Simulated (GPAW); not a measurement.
# Calculated records

### The basis that the transmission of a Sn chain with a Li atom on top of one atom needs

The cell holds 12 atoms: 11 Sn and 1 Li. Its edges and angles: a = 9.000 Å, b = 9.000 Å, c = 30.250 Å, α = 90.0°, β = 90.0°, γ = 90.0°. Regions: left lead, 5 atoms (5 Sn); channel, 2 atoms (1 Sn and 1 Li); right lead, 5 atoms (5 Sn). Vacuum lies along a and b. The structure is stacked along c, and the current runs across the ab planes.

```
method                                             : GPAW LCAO, PAW setups; Landauer transmission from Green's functions with principal layers (ASE), zero bias (and 1 further level or step)
program                                            : GPAW 26.7.0
settings of one run                                : DZP basis, PBE, grid spacing 0.2 Å, smearing width 0.1 eV, energies (-3, 3, 0.075) eV, broadening 0.0001 eV, 1×1×3 SCF mesh, 14 k-points along the leads, period 8.25 Å, temperature 500 K, bias (0.1, 0.2, 0.5, 1, 1.5, 2) V
cost                                               : 6 runs, 3.2 min in all on 1 thread of Arm Neoverse V2, shared host (the runs of this entry)
notes                                              : The geometry was built from estimated bond lengths and not relaxed, so the numbers describe this model structure. The run had no spin polarisation, so a magnetic state, which chains and small molecules with open shells often have, wasn’t tested. Spin-orbit coupling is left out, which matters for the heavy atoms here. The currents use the zero-bias T(E) throughout, which holds only while the bias is small against the distance to the nearest feature.
conductance                                        : 2.96 G₀
transmission at the Fermi level, mean of the spins : 2.96
thermopower                                        : about 0 (under 1.5 μV/K)
```

In the dzp basis the junction conducts 2.96 G₀ at 500 K, with T = 2.96 a spin at the Fermi level; the sz basis reaches that conductance within 10 %. At the Fermi level the three most open eigenchannels pass 1.00, 1.00 and 0.96.

[Logs are printed without paths, hosts, clocks, repeated set-up lines and the standing remarks that a program may print on its own settings, such as how far it seeks lower states.]

[Hosts, paths, dates, database ids (printed as entryN), source tags and the programs' standing remarks are cut or masked in the printed files.]
